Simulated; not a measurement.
**Simulated STM of 1T-MgI2, 2 layers, AB**

What would an STM show on 1T-MgI2, 2 layers, AB at several biases?

Program: an electronic-structure code. Level of theory: plane-wave DFT, r2SCAN-D4, built-in PAW, in the first sound run; inputs show where later runs differ. Results are calculated unless marked as measured.

## 1. Starting point

The cell holds 6 atoms: 4 I and 2 Mg. Cell: a = 4.200 Å, b = 4.200 Å, c = 47.984 Å, α = 90.0°, β = 90.0°, γ = 120.0°. Vacuum lies along c.

## 2. Relaxing the slab

The starting cell is a guess, so the in-plane lattice and the atoms are relaxed first, with the slab cut off from its images along the normal.

Contents of input.yaml:

```yaml
crystal:
  lattice:
    - [4.2, 0.0, 0.0]
    - [-2.1, 3.6373066959, 0.0]
    - [0.0, 0.0, 47.9842071707]
  atoms:
    - { symbol: I, position: [0.6666666667, 0.3333333333, 0.4115937548] }
    - { symbol: Mg, position: [0.0, 0.0, 0.4386037206] }
    - { symbol: I, position: [0.3333333333, 0.6666666667, 0.4656136863] }
    - { symbol: I, position: [0.0, 0.0, 0.5343863137] }
    - { symbol: Mg, position: [0.3333333333, 0.6666666667, 0.5613962794] }
    - { symbol: I, position: [0.6666666667, 0.3333333333, 0.5884062452] }
  periodic: [true, true, false]
kpoints:
  mp_grid: { grid: [8, 8, 1] }
hamiltonian:
  xc: r2scan
  dispersion: d4
scf:
  occupations: { method: fermi_dirac, width: 0.05 }
  convergence: { dr2_threshold: 1.0e-09 }
relax:
  f_tol: 0.015
  max_steps: 90
  cell: {}
output:
  write_potential: true
  write_density: true
  volumetric_format: npy
```

Launch:

```bash
dft run input.yaml --threads 4 --pin off --max-ram 6144MiB --backend cpu --events-out ev --progress --plain --runs-dir out
```

Numbers of over 12 decimals in the logs are rounded to 6 here.

Output:

```text
Warning: relax.cell: scf.convergence.dr2_threshold = 1e-9 eV is looser than the 1.75610142597e-10 eV advised for a relaxation that steers and ends on the stress (1e-10 eV for each atom of the cell: 6, times the square of relax.cell.stress_2d_tol = 0.05 N/m over 18.5 Å (the atoms' height at the walk's start and 5 Å past either face), 2.705e-2 GPa, over a crystal's default 0.05). What an SCF threshold leaves in a stress goes as its square root, and in the free energy as the threshold itself, and one threshold admits the most on a small cell: [figures from the program's tests cut] Set scf.convergence.dr2_threshold to 1.75610142597e-10 eV or tighter. [rest of the remark cut]
Engine: dft, aarch64-unknown-linux-gnu
Pseudopotentials: kind: paw
Pseudopotential: I, paw, valence charge 17, recommended cutoff 500 eV (meta_gga), I.paw
Pseudopotential: Mg, paw, valence charge 10, recommended cutoff 500 eV (meta_gga), Mg.paw
Functional definition: r2SCAN
  parameter k0 = 0.174
  parameter k1 = 0.065
  parameter a1 = 4.9479
  exchange = r2scan_x(k0 = k0, k1 = k1, a1 = a1)
  correlation = r2scan_c
Crystal: 6 atoms, lattice volume = 733.040 Å³
Basis set: ecut = 500 eV, 18745 PW (Γ), exchange–correlation on 128×128×1440 points (64 copies of the dense FFT grid, shifted against one another)
Bands: 53, of which v1, the nominal top of the filled ones, is band 44 counted from 1 (43 counted from 0)
Symmetry: 12 space group operations
Space group: P-3m1 (ITA 164), of the structure as read, at distance tolerance 9.0e-5 Å
k-points: 10 of 64
Non-local potential: I, projectors of the file, l = 0: 2, l = 1: 2, l = 2: 2, l = 3: 2
Non-local potential: Mg, projectors of the file, l = 0: 3, l = 1: 2, l = 2: 1
PAW form: soft (Blöchl's): semilocal exchange-correlation on the pseudo side does not see the compensation charge
PAW frozen core: I, regenerated for the run's functional (the file was generated under x = pbe(κ = 0.804, μ = 0.219515), c = pbe(β = 0.066725))
PAW frozen core: Mg, regenerated for the run's functional (the file was generated under x = pbe(κ = 0.804, μ = 0.219515), c = pbe(β = 0.066725))
PAW one-centre angular grid: I, 590 points (default); XC on 160 Gauss nodes
PAW one-centre angular grid: Mg, 302 points (default); XC on 224 Gauss nodes
Initial density: superposition of atomic densities (neutral atoms: chi_scale 0, normalization atom), corrected by the library's trained network
Initial wavefunctions: pseudopotential atomic-orbital guess
Functional: x = r2scan, c = r2scan; τ floored in thin density (d = 2e-4 eV/Å³)
SCF iter   1: F=—  HF=-33970.959628 eV  |F-HF|=—  |Δ(HF+E_count)|=         —  Δρ=2.17e-3  dr2=1.88e-2  dr2_τ=8.92e-3  ethr=1.77e-3  ⟨swp⟩=20.6  Hψ=3769  notcnv=0  defer=9
preconditioner: auto → Resta (q_TF=auto, 1.916 Å⁻¹)  ε∞=1.5  [insulator: Δε(μ)=3.500 eV  Ē_g=11.163 eV  σ=0.050 eV  W_gap=1.00  n_scr=106 (ndim 8)  ℏωp=7.8 eV  f_vac=0.744  D(μ)=0.00/eV (n_scr^D=0)  ε∞_Penn≈1.5  vacuum switching on, ρ_ref=9.0e-3 e/Å³]
SCF iter   2: F=—  HF=-33971.077743 eV  |F-HF|=—  |Δ(HF+E_count)|=   1.18e-1  Δρ=9.77e-4  dr2=7.02e-3  dr2_τ=9.91e-5  ethr=2.13e-5  ⟨swp⟩=4.4  Hψ=1438  notcnv=0  defer=37
SCF iter   3: F=—  HF=-33971.078010 eV  |F-HF|=—  |Δ(HF+E_count)|=   2.66e-4  Δρ=2.71e-4  dr2=1.04e-3  dr2_τ=2.47e-5  ethr=7.98e-6  ⟨swp⟩=3.9  Hψ=1166  notcnv=0  defer=37
SCF iter   4: F=—  HF=-33971.078099 eV  |F-HF|=—  |Δ(HF+E_count)|=   8.90e-5  Δρ=1.24e-4  dr2=3.35e-4  dr2_τ=4.65e-6  ethr=1.18e-6  ⟨swp⟩=3.0  Hψ=1054  notcnv=0  defer=37
SCF iter   5: F=—  HF=-33971.078064 eV  |F-HF|=—  |Δ(HF+E_count)|=   3.48e-5  Δρ=4.76e-5  dr2=1.01e-5  dr2_τ=3.99e-7  ethr=3.80e-7  ⟨swp⟩=3.2  Hψ=824  notcnv=0  defer=37
SCF iter   6: F=—  HF=-33971.078076 eV  |F-HF|=—  |Δ(HF+E_count)|=   1.23e-5  Δρ=1.62e-5  dr2=3.43e-6  dr2_τ=7.63e-8  ethr=1.15e-8  ⟨swp⟩=4.0  Hψ=1292  notcnv=0  defer=37
SCF iter   7: F=—  HF=-33971.078165 eV  |F-HF|=—  |Δ(HF+E_count)|=   8.94e-5  Δρ=3.18e-6  dr2=9.83e-8  dr2_τ=2.34e-9  ethr=3.89e-9  ⟨swp⟩=3.6  Hψ=1087  notcnv=0  defer=37
SCF iter   8: F=—  HF=-33971.078166 eV  |F-HF|=—  |Δ(HF+E_count)|=   2.69e-7  Δρ=7.17e-7  dr2=7.18e-9  dr2_τ=1.22e-10  ethr=1.12e-10  ⟨swp⟩=3.1  Hψ=778  notcnv=0  defer=37
SCF iter   9: F=-33971.078166 eV  HF=-33971.078166 eV  |F-HF|=2.55e-9  |Δ(HF+E_count)|=   3.34e-8  Δρ=2.04e-7  dr2=5.10e-10  dr2_τ=9.56e-12  ethr=1.14e-12  ⟨swp⟩=12.7  Hψ=3532  notcnv=0
SCF 1 converged in 9 iterations: F = -33971.078166 eV  dr2 = 5.10e-10
  greatest PAW one-centre occupation: 1.000 electrons in one spin orbital (limit 2), on the Mg atom at site 4 (counted from 0), in its partial waves of l = 0
relax step   1: F+E_penalty+E_count = -33971.07816570 eV  Δ(F+E_penalty+E_count) = +0.000e0 eV  max|allowed force component| = 2.453e0 eV/Å  Δτ_max = 0.0000 Å  P = +9.226 N/m  Ω = 733.040 Å³  fix = [c, alpha, beta]  reactions: c +0.000 N/m  (9 SCF iters, accepted)
Crystal: 6 atoms, lattice volume = 742.655 Å³
Basis set: ecut = 500 eV, 18985 PW (Γ), exchange–correlation on 128×128×1440 points (64 copies of the dense FFT grid, shifted against one another)
Initial density: handed on by an earlier stage of this run
Initial wavefunctions: those handed on with the density
iter 1 solved again at ethr=1.24e-4 eV; its pass at ethr=3.10e-3 eV (dr2=1.09e-1 eV) is discarded
SCF iter   1: F=—  HF=-33971.929596 eV  |F-HF|=—  |Δ(HF+E_count)|=         —  Δρ=2.92e-3  dr2=1.05e-1  dr2_τ=9.91e-1  ethr=1.24e-4  ⟨swp⟩=4.9  Hψ=3816  notcnv=0  defer=4
preconditioner: auto → Resta (q_TF=auto, 1.912 Å⁻¹)  ε∞=1.5  [insulator: Δε(μ)=3.434 eV  Ē_g=10.777 eV  σ=0.050 eV  W_gap=1.00  n_scr=106 (ndim 8)  ℏωp=7.7 eV  f_vac=0.737  D(μ)=0.00/eV (n_scr^D=0)  ε∞_Penn≈1.5  vacuum switching on, ρ_ref=8.4e-3 e/Å³]
SCF iter   2: F=—  HF=-33972.274946 eV  |F-HF|=—  |Δ(HF+E_count)|=   3.45e-1  Δρ=1.75e-3  dr2=3.36e-2  dr2_τ=6.13e-4  ethr=1.20e-4  ⟨swp⟩=7.3  Hψ=1484  notcnv=0  defer=12
SCF iter   3: F=—  HF=-33972.269460 eV  |F-HF|=—  |Δ(HF+E_count)|=   5.49e-3  Δρ=9.80e-4  dr2=4.99e-3  dr2_τ=1.05e-4  ethr=3.82e-5  ⟨swp⟩=3.6  Hψ=1013  notcnv=0  defer=17
SCF iter   4: F=—  HF=-33972.271718 eV  |F-HF|=—  |Δ(HF+E_count)|=   2.26e-3  Δρ=3.50e-4  dr2=2.34e-3  dr2_τ=2.61e-5  ethr=5.67e-6  ⟨swp⟩=3.0  Hψ=1093  notcnv=0  defer=21
SCF iter   5: F=—  HF=-33972.271287 eV  |F-HF|=—  |Δ(HF+E_count)|=   4.31e-4  Δρ=1.35e-4  dr2=3.32e-4  dr2_τ=1.49e-6  ethr=2.66e-6  ⟨swp⟩=3.0  Hψ=1026  notcnv=0  defer=21
SCF iter   6: F=—  HF=-33972.271239 eV  |F-HF|=—  |Δ(HF+E_count)|=   4.82e-5  Δρ=2.69e-5  dr2=6.34e-6  dr2_τ=1.13e-7  ethr=3.77e-7  ⟨swp⟩=3.0  Hψ=904  notcnv=0  defer=23
[...]
SCF 3 converged in 9 iterations: F = -33972.536572 eV  dr2 = 5.44e-10
relax step   3: F+E_penalty+E_count = -33972.53657239 eV  Δ(F+E_penalty+E_count) = -2.653e-1 eV  max|allowed force component| = 4.287e-1 eV/Å  Δτ_max = 0.1941 Å  P = +0.474 N/m  Ω = 746.129 Å³  energy of the carried Pulay correction = -5.877e-4 eV  fix = [c, alpha, beta]  reactions: c +0.000 N/m  (9 SCF iters, accepted)
[...]
relax step   4: F+E_penalty+E_count = -33972.66931991 eV  Δ(F+E_penalty+E_count) = -1.327e-1 eV  max|allowed force component| = 1.863e-1 eV/Å  Δτ_max = 0.2000 Å  P = -0.017 N/m  Ω = 736.621 Å³  energy of the carried Pulay correction = -1.618e-4 eV  fix = [c, alpha, beta]  reactions: c -0.000 N/m  (9 SCF iters, accepted)
[...]
relax step   5: F+E_penalty+E_count = -33972.72778084 eV  Δ(F+E_penalty+E_count) = -5.846e-2 eV  max|allowed force component| = 3.071e-2 eV/Å  Δτ_max = 0.2000 Å  P = -0.035 N/m  Ω = 725.156 Å³  energy of the carried Pulay correction = +3.591e-4 eV  fix = [c, alpha, beta]  reactions: c -0.000 N/m  (9 SCF iters, accepted)
[...]
relax step   6: F+E_penalty+E_count = -33972.73710202 eV  Δ(F+E_penalty+E_count) = -9.321e-3 eV  max|allowed force component| = 1.317e-2 eV/Å  Δτ_max = 0.1124 Å  P = -0.064 N/m  Ω = 723.467 Å³  energy of the carried Pulay correction = +4.365e-4 eV  fix = [c, alpha, beta]  reactions: c -0.000 N/m  (9 SCF iters, accepted)
[...]
relax step   7: F+E_penalty+E_count = -33972.73755826 eV  Δ(F+E_penalty+E_count) = -4.562e-4 eV  max|allowed force component| = 4.789e-3 eV/Å  Δτ_max = 0.0188 Å  P = +0.039 N/m  Ω = 720.828 Å³  energy of the carried Pulay correction = +5.578e-4 eV  fix = [c, alpha, beta]  reactions: c +0.000 N/m  (9 SCF iters, accepted)
Initial wavefunctions: pseudopotential atomic-orbital guess (no wavefunctions were taken with the density)
iter 1 solved again at ethr=4.33e-6 eV; its pass at ethr=3.10e-3 eV (dr2=3.81e-3 eV) is discarded
SCF iter   1: F=—  HF=-33972.736962 eV  |F-HF|=—  |Δ(HF+E_count)|=         —  Δρ=9.65e-6  dr2=9.79e-8  dr2_τ=2.56e-7  ethr=4.33e-6  ⟨swp⟩=4.9  Hψ=5198  notcnv=0
eigensolver tolerance schedule: the retry pair's looser diagonalisation over-reported the residual by 38934.17 of it (diagonalisation noise at an unbounded share of the residual, at the tolerance the schedule requests for it); recorded, not acted on — ethr = c·dr2/N_el stays at c = 1.0e-1
preconditioner: auto → Resta (q_TF=auto, 1.922 Å⁻¹)  ε∞=1.5  [insulator: Δε(μ)=4.113 eV  Ē_g=10.673 eV  σ=0.050 eV  W_gap=1.00  n_scr=106 (ndim 8)  ℏωp=7.8 eV  f_vac=0.708  D(μ)=0.00/eV (n_scr^D=0)  ε∞_Penn≈1.5  vacuum switching on, ρ_ref=8.3e-3 e/Å³]
SCF iter   2: F=—  HF=-33972.737062 eV  |F-HF|=—  |Δ(HF+E_count)|=   1.00e-4  Δρ=4.59e-6  dr2=2.52e-8  dr2_τ=9.87e-9  ethr=1.11e-10  ⟨swp⟩=6.0  Hψ=1778  notcnv=0
SCF iter   3: F=—  HF=-33972.737062 eV  |F-HF|=—  |Δ(HF+E_count)|=   6.80e-8  Δρ=2.27e-6  dr2=3.96e-9  dr2_τ=2.49e-9  ethr=2.86e-11  ⟨swp⟩=3.4  Hψ=984  notcnv=0
SCF iter   4: F=—  HF=-33972.737062 eV  |F-HF|=—  |Δ(HF+E_count)|=   2.10e-8  Δρ=9.43e-7  dr2=2.24e-9  dr2_τ=4.38e-10  ethr=1.14e-12  ⟨swp⟩=24.3  Hψ=4238  notcnv=0
SCF iter   5: F=-33972.737063 eV  HF=-33972.737063 eV  |F-HF|=1.96e-10  |Δ(HF+E_count)|=   3.07e-9  Δρ=2.65e-7  dr2=1.07e-10  dr2_τ=3.50e-11  ethr=1.14e-12  ⟨swp⟩=8.3  Hψ=3046  notcnv=0
SCF 8 converged in 5 iterations: F = -33972.737063 eV  dr2 = 1.07e-10
relax step   8: F+E_penalty+E_count = -33972.73706250 eV  Δ(F+E_penalty+E_count) = +4.958e-4 eV  max|allowed force component| = 4.745e-3 eV/Å  Δτ_max = 0.0000 Å  P = +0.034 N/m  Ω = 720.828 Å³  fix = [c, alpha, beta]  reactions: c +0.000 N/m  stress off target by 3.45e-2 N/m on what of the cell is left free  SCF on the basis re-selected at this cell (its energy is not comparable with the rows above)  (5 SCF iters)
basis re-selected at this cell: Δ(F+E_penalty+E_count) = +4.958e-4 eV, ΔP = -0.005 N/m vs the last step (what re-selecting the basis moved, of the pressure what is left beyond the Pulay correction that the steps carried, after the strain that the cell walked since its last selection, with what the two solves' SCF thresholds leave and, on support functions, any second-order correction that the steps lacked; it is no m [...]
WARN: The output density's exchange-correlation potential varies sharply where the density is thin. Do not read a vacuum level from v_tot or v_xc, or from such a field of the output density. On a cell that repeats whose density bears no net charge and no dipole along the vacuum's axis use v_es (v_loc + v_h of the components); under efield.dipole_correction with no amplitude use v_es + v_field, which holds any externa [...]
SCF converged after 5 iterations
Free energy (F): -33972.737063 eV
Harris-Foulkes:  -33972.737063 eV  (|F-HF|=1.96e-10)
Internal energy: -33972.737063 eV  (E = F + TS)
E sigma→0 (E₀):  -33972.737063 eV
Fermi energy:    -4.651103 eV
--- Per-component energies (eV) ---
  E_band       = -3326.532254
  E_kinetic    = 906.189122
  E_local      = -365915.628425  (includes V_loc(G=0)·N_el)
  E_nonlocal   = -169.798143
  E_hartree    = 182127.764357
  E_xc         = -538.133035
  E_vxc        = -637.586673  (∫ρ·V_xc dr)
  E_paw        = -19950.649712  (= ΣΔE_a)
  E_vpaw       = -1803.135308  (= ΣTr[D̂ρ^β])
  E_aug_tail   = -0.000122  (compensation charges beyond the density's cutoff)
  E_vtau       = 37.896444  (kinetic-family band-sum trace: ∫τ·v_τ [+ j·A + Jᵃ·Aᵃ] dr)
  E_ewald      = 169567.778886
  E_disp       = -0.499786  (pairwise vdW)
  E_core_change = 0.239796  (= ΣΔE_core)
  E_smearing   = -0.000000  (= −TS)
  E_closure    = -0.000000  (closes the sum)
  Σ components = -33972.737063   (vs F -33972.737063, Δ=0.00e0)
--- Forces (eV/Å), atoms counted from 1 ---
  atom   1  I      0.00000000    -0.00000000    -0.00123974
  atom   2  Mg    -0.00000000    -0.00000000     0.00188318
  atom   3  I      0.00000000     0.00000000    -0.00474467
  atom   4  I      0.00000000    -0.00000000     0.00474467
  atom   5  Mg     0.00000000     0.00000000    -0.00188318
  atom   6  I      0.00000000     0.00000000     0.00123974
  max |Σ_I F_I| component: 4.55e-18 eV/Å
--- 2D stress c σ (N/m, compression-positive) ---
        0.034466       0.000000       0.000000
       -0.000000       0.034466       0.000000
        0.000000       0.000000       0.000000
  P = ½ c Tr σ = 0.0345 N/m
--- Band table (eV; the first three rows and the last of 10) ---
  k-point 0: bands = [... 40 lower, -6.7756, -6.7756, -6.7277, -6.7277, -1.9708 (-1.9708°), -1.5267 (-1.5267°), -1.1623 (-1.1623°), -1.0763 (-1.0763°), ... 5 higher]
  k-point 1: bands = [... 40 lower, -7.1808, -6.9494, -6.8265, -6.7659, -1.4720 (-1.4720°), -1.1884 (-1.1884°), -0.6531 (-0.6531°), -0.5152 (-0.5152°), ... 5 higher]
  k-point 2: bands = [... 40 lower, -7.3911, -7.0401, -6.9998, -6.9183, -1.6202, -1.5061, -0.5684 (-0.5684°), -0.2264 (-0.2265°), ... 5 higher]
  k-point 9: bands = [... 40 lower, -7.6250, -7.6191, -7.4284, -7.3531, -1.7641, -1.5774, -0.1233, 0.2218, ... 5 higher]
  ° read free of the cell's end (the report's vacuum.weakly_bound_levels)
--- Relaxed structure (7 steps of the walk, 7 accepted, 1 SCFs on fresh bases) ---
  F+E_penalty+E_count = -33972.73706250 eV   max|allowed force component| = 4.745e-3 eV/Å   (the final SCF, on the basis selected at the relaxed cell)
  cell:  # Å, volume = 720.8277 Å³
    - [4.164868, 0, 0]
    - [-2.082434, 3.606882, 0]
    - [0, 0, 47.9842071707]
  atoms:
    - { symbol: I, position: [0.666667, 0.333333, 0.392413] }
    - { symbol: Mg, position: [-1.450593552716854e-17, 0, 0.427167] }
    - { symbol: I, position: [0.333333, 0.666667, 0.461928] }
    - { symbol: I, position: [4.675010573380315e-18, 0, 0.538072] }
    - { symbol: Mg, position: [0.333333, 0.666667, 0.572833] }
    - { symbol: I, position: [0.666667, 0.333333, 0.607587] }
```

Wall time 2.1 min (4 threads of Arm Neoverse V2, shared host); peak memory 2.8 GiB; 8.3 min of CPU time.

Relaxation path:

| step | energy less that of the first step (eV) | largest force component (eV/Å) | volume (Å³) |
| --- | --- | --- | --- |
| 1 | 0.0000 | 2.4526 | 733.04 |
| 2 | -1.1932 | 0.9339 | 742.65 |
| 3 | -1.4584 | 0.4287 | 746.13 |
| 4 | -1.5912 | 0.1863 | 736.62 |
| 5 | -1.6496 | 0.0307 | 725.16 |
| 6 | -1.6589 | 0.0132 | 723.47 |
| 7 | -1.6594 | 0.0048 | 720.83 |
| 8* | -1.6589 | 0.0047 | 720.83 |

Relaxation steps marked * repeat the geometry before them on a plane-wave basis chosen anew for their cell, so energy and pressure can jump there.

The run keeps the 12 symmetry operations that it works with, so distortions that break them were not tested.

| cell as run | before | after | change |
| --- | --- | --- | --- |
| a (Å) | 4.200 | 4.165 | -0.8 % |
| b (Å) | 4.200 | 4.165 | -0.8 % |

The atoms that moved most (Å, along periodic axes as changes of fractional coordinates times the final cell, across vacuum about the mean position):

| atom | dx | dy | dz | length |
| --- | --- | --- | --- | --- |
| I6 | 0.000 | 0.000 | 0.920 | 0.920 |
| I1 | 0.000 | 0.000 | -0.920 | 0.920 |
| Mg2 | 0.000 | 0.000 | -0.549 | 0.549 |
| Mg5 | 0.000 | 0.000 | 0.549 | 0.549 |
| I4 | 0.000 | 0.000 | 0.177 | 0.177 |
| I3 | 0.000 | 0.000 | -0.177 | 0.177 |

The relaxed structure:

```cif
data_structure
_symmetry_space_group_name_H-M 'P 1'
_symmetry_Int_Tables_number 1
_cell_length_a 4.1649
_cell_length_b 4.1649
_cell_length_c 47.9842
_cell_angle_alpha 90.000
_cell_angle_beta 90.000
_cell_angle_gamma 120.000
_cell_volume 720.83
loop_
_atom_site_label
_atom_site_type_symbol
_atom_site_fract_x
_atom_site_fract_y
_atom_site_fract_z
_atom_site_occupancy
I1 I 0.66667 0.33333 0.39241 1
Mg2 Mg 0.00000 0.00000 0.42717 1
I3 I 0.33333 0.66667 0.46193 1
I4 I 0.00000 0.00000 0.53807 1
Mg5 Mg 0.33333 0.66667 0.57283 1
I6 I 0.66667 0.33333 0.60759 1
```

Numbers from this step:

| Property | Result |
| --- | --- |
| gap on the k-mesh | 4.113 eV |

The lattice constant a goes from 4.200 to 4.165 Å.

[end of part 1 of 3]

[Logs are printed without paths, hosts, clocks, repeated set-up lines and the standing remarks that a program may print on its own settings, such as how far it seeks lower states.]

[Hosts, paths, dates, database ids (printed as entryN), source tags and the programs' standing remarks are cut or masked in the printed files.]
